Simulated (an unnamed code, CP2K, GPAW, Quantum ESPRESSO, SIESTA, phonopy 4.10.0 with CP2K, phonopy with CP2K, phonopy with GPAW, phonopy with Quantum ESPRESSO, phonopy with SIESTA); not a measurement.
# Cs3HS (Pm-3m): frozen phonons in the unit cell, part 3 of 3

Wanted: relaxed cell and Γ modes of Cs3HS (Pm-3m), from more than one program.

Quantum ESPRESSO 7.5; DFT PBEsol, plane waves, GBRV ultrasoft pseudopotentials (first level; the others are named where they enter).

So far, highest optical zone-centre mode (no LO-TO term) (cm⁻¹): step 5 (force constants by phonopy, Quantum ESPRESSO PBEsol (own cell)) 148; step 8 (force constants by phonopy, GPAW LDA (own cell)) 160; step 11 (force constants by phonopy, SIESTA PBEsol SZP) 206.

The structure was built from a prototype and need not be the compound's stable phase.

**14. From forces to phonons, CP2K GFN1-xTB**

Level of this step: GFN1-xTB tight binding, periodic (phonopy 4.10.0 with CP2K).

Contents of phonons.py:

```python
import numpy as np
import phonopy

ph = phonopy.load('phonopy_disp.yaml', produce_fc=False, is_nac=False)
f = np.load('forces.npy')
ph.forces = f - f.mean(axis=1, keepdims=True)
ph.produce_force_constants()
ph.symmetrize_force_constants()
ph.run_qpoints([[0, 0, 0]])
print('THz', np.round(ph.qpoints.frequencies[0], 3))
ph.set_irreps([0, 0, 0], degeneracy_tolerance=0.05)
ph.show_irreps()
```

Launch:

```
$ python phonons.py
```

Output:

```text
THz [-12.434 -12.434 -12.434  -1.372  -1.372  -1.372  -0.569  -0.569  -0.569
  -0.      0.      0.      1.83    1.83    1.83 ]

-------------------------------
  Irreducible representations
-------------------------------
q-point: [0. 0. 0.]
Point group: m-3m
Point group at q-point: m-3m

Original rotation matrices:

     1         2         3         4         5         6
 --------  --------  --------  --------  --------  --------
  1  0  0  -1  0  0   0 -1  0   0  1  0  -1  0  0   1  0  0
  0  1  0   0 -1  0   1  0  0  -1  0  0   0 -1  0   0  1  0
  0  0  1   0  0 -1   0  0  1   0  0 -1   0  0  1   0  0 -1

     7         8         9        10        11        12
 --------  --------  --------  --------  --------  --------
[...]
13        14        15        16        17        18
 --------  --------  --------  --------  --------  --------
[...]
37        38        39        40        41        42
[...]
43        44        45        46        47        48
[...]
Transformation matrix:

 1.000  0.000  0.000
[...]
C2        sgd       C3        S6        C4        S4
[...]
C3        S6        C2        sgd       C3        S6
[...]
C4        S4        C3        S6        C4        S4
[...]
C3        S6        C2        sgd       C3        S6
 --------  --------  --------  --------  --------  --------
[...]
C2        sgd       C3        S6        C4        S4
 --------  --------  --------  --------  --------  --------
[...]
0  0 -1   0  0  1   0  0 -1   0  0  1   0  0 -1   0  0  1
  0 -1  0   0  1  0  -1  0  0   1  0  0   0  1  0   0 -1  0

Character table:

  1 ( -12.434): T1u
    ( 3,   0.0) ( 3, 180.0) ( 1,   0.0) ( 1, 180.0) ( 1, 180.0) ( 1,   0.0)
    ( 1,   0.0) ( 1, 180.0) ( 1, 180.0) ( 1,   0.0) ( 1, 180.0) ( 1,   0.0)
    ( 1, 180.0) ( 1,   0.0) ( 1, 180.0) ( 1,   0.0) ( 0,   0.0) ( 0,   0.0)
[...]
4 (  -1.372): T1u
[...]
7 (  -0.569): T2u
[...]
10 (  -0.000): T1u
[...]
13 (   1.830): T1u
[...]
( 0,   0.0) ( 0,   0.0) ( 1, 180.0) ( 1,   0.0) ( 0,   0.0) ( 0,   0.0)
    ( 1, 180.0) ( 1,   0.0) ( 0,   0.0) ( 0,   0.0) ( 1,   0.0) ( 1, 180.0)
```

Worked out from the results:

```yaml
highest_optical_zone_centre_mode_no_lo_to_term: 61.04 cm⁻¹
lowest_optical_zone_centre_mode: -414.8 cm⁻¹
```

No LO-TO term; unit eigenvectors of the mass-weighted matrix. Modes at Γ, with each element's share of the kinetic energy (negative means imaginary):

```tsv
mode	frequency (cm⁻¹)	symmetry	H %	S %	Cs %
1	-414.8	T1u	100	0	0
2	-414.8	T1u	100	0	0
3	-414.8	T1u	100	0	0
4	-45.8	T1u	0	66	34
5	-45.8	T1u	0	66	34
6	-45.8	T1u	0	66	34
7	-19.0	T2u	0	0	100
8	-19.0	T2u	0	0	100
9	-19.0	T2u	0	0	100
10	0.0	T1u	0	7	92
11	0.0	T1u	0	7	92
12	0.0	T1u	0	7	92
13	61.0	T1u	0	26	74
14	61.0	T1u	0	26	74
15	61.0	T1u	0	26	74
```

Displacements in mode 3 (-414.8 cm⁻¹), the largest set to 1:
```
H1   0.00  0.00  1.00
S2   0.00  0.00 -0.01
Cs3  0.00  0.00  0.00
Cs4  0.00  0.00  0.00
Cs5  0.00  0.00  0.00
```

Displacements in mode 5 (-45.8 cm⁻¹), the largest set to 1:
```
H1   0.10  0.01 -0.01
S2   1.00  0.08 -0.09
Cs3 -0.21 -0.02 -0.02
Cs4 -0.21  0.01  0.02
Cs5  0.18 -0.02  0.02
```

The highest optical mode goes from 148 cm⁻¹ in the first level to 61 cm⁻¹ in the same cell, which was relaxed with PBEsol and not with GFN1-xTB.

**15. The two compared: Quantum ESPRESSO PBEsol GBRV ultrasoft 40 (own cell) and CP2K GFN1-xTB**

Worked out from the results:

```yaml
root_mean_square_difference: 119.7 cm⁻¹
largest_difference: 196.9 cm⁻¹
```

Optical modes, paired by symmetry label. Frequencies side by side, by row:

```tsv
q (reciprocal lattice)	mode	Quantum ESPRESSO PBEsol GBRV ultrasoft 40 (own cell) (cm⁻¹)	CP2K GFN1-xTB (cm⁻¹)
0 0 0	1	-217.8	-414.8
0 0 0	2	-217.8	-414.8
0 0 0	3	-217.8	-414.8
0 0 0	4	-22.31	-18.97
0 0 0	5	-22.31	-18.97
0 0 0	6	-22.31	-18.97
0 0 0	10	58.81	-45.75
0 0 0	11	58.81	-45.75
0 0 0	12	58.81	-45.75
0 0 0	13	148.1	61.04
0 0 0	14	148.1	61.04
0 0 0	15	148.1	61.04
```

The largest difference on the solved modes is 196.9 cm⁻¹, 90 % of the first level's largest frequency in size, on a mode that goes from 218i to 415i cm⁻¹.

**16. The ladder**

Results are set side by side.

Optical modes at the zone centre, no LO-TO term. Levels:

```tsv
level	volume (Å³/atom)	highest (cm⁻¹)	median (cm⁻¹)	lowest optical (cm⁻¹)	imaginary modes
Quantum ESPRESSO PBEsol GBRV ultrasoft 40 (own cell)	56.14	148.1	18.2	-217.8	6
GPAW LDA 650 (own cell)	53.92	160.2	11.8	-233.3	6
SIESTA PBEsol SZP	56.14	205.8	-6.4	-256.9	6
CP2K GFN1-xTB	56.14	61	-32.4	-414.8	9
```

The highest mode spans 61.0 to 205.8 cm⁻¹ over the rows.

**17. What came out**

* space group after relaxation: Pm-3m
* highest and lowest optical mode, Quantum ESPRESSO PBEsol GBRV ultrasoft 40 (own cell): 148 and -218 cm⁻¹
* highest and lowest optical mode, GPAW LDA 650 (own cell): 160 and -233 cm⁻¹
* highest and lowest optical mode, SIESTA PBEsol SZP: 206 and -257 cm⁻¹
* highest and lowest optical mode, CP2K GFN1-xTB: 61 and -415 cm⁻¹
* highest optical zone-centre mode (no LO-TO term) (first level): 148.1 cm⁻¹

In words: With Quantum ESPRESSO PBEsol the optical modes of Cs3HS at the zone centre run from 218i to 148 cm⁻¹, so the structure is a saddle point at this level. Without the LO-TO term the highest polar mode is the transverse one. In the first level's cell, SIESTA PBEsol SZP misses Quantum ESPRESSO PBEsol GBRV ultrasoft 40 by 20 %, and CP2K GFN1-xTB, the farthest, misses it by 55 % of its largest frequency in size (root mean square). Each in its own relaxed cell, GPAW LDA 650 misses Quantum ESPRESSO PBEsol GBRV ultrasoft 40 by 5.0 % of its largest frequency in size (root mean square). Of the further levels GPAW LDA 650 (own cell) and SIESTA PBEsol SZP stand closest, 16 % apart by the same measure. Imaginary modes count as negative numbers here; near zero a small change of the force constants moves a frequency far, so these shares overstate differences in soft modes and another measure could rank the levels otherwise. Every level has imaginary modes at the zone centre, so this structure is a saddle point. No LO-TO term was added to the displaced-cell results, so polar modes near Γ lack their splitting. Fitted and semiempirical models are trusted only near the systems that they were fitted to. These are harmonic frequencies at zero temperature: anharmonic shifts and linewidths and thermal expansion are left out. Spin-orbit coupling is left out, which can matter for the heavy elements here. The unnamed code's run uses PAW files made for PBE under another functional. The structure is a hypothetical one, built on a prototype.

Wall times in the study that this comes from, which may hold more runs than are used here (Cs3HS, 5 atoms, k-mesh 4×4×4), all on 4 threads of Arm Neoverse V1, shared host:

| program | run | level | cutoff | basis | supercell | wall time |
| --- | --- | --- | --- | --- | --- | --- |
| unnamed code | SCF | PBEsol | 420 eV | – | – | 1.6 s |

[Host names and launcher messages were left out of these logs when they were recorded.]

[Logs are printed without paths, hosts, clocks, repeated set-up lines and the standing remarks that a program may print on its own settings, such as how far it seeks lower states.]

[Hosts, paths, dates, database ids (printed as entryN), source tags and the programs' standing remarks are cut or masked in the printed files.]
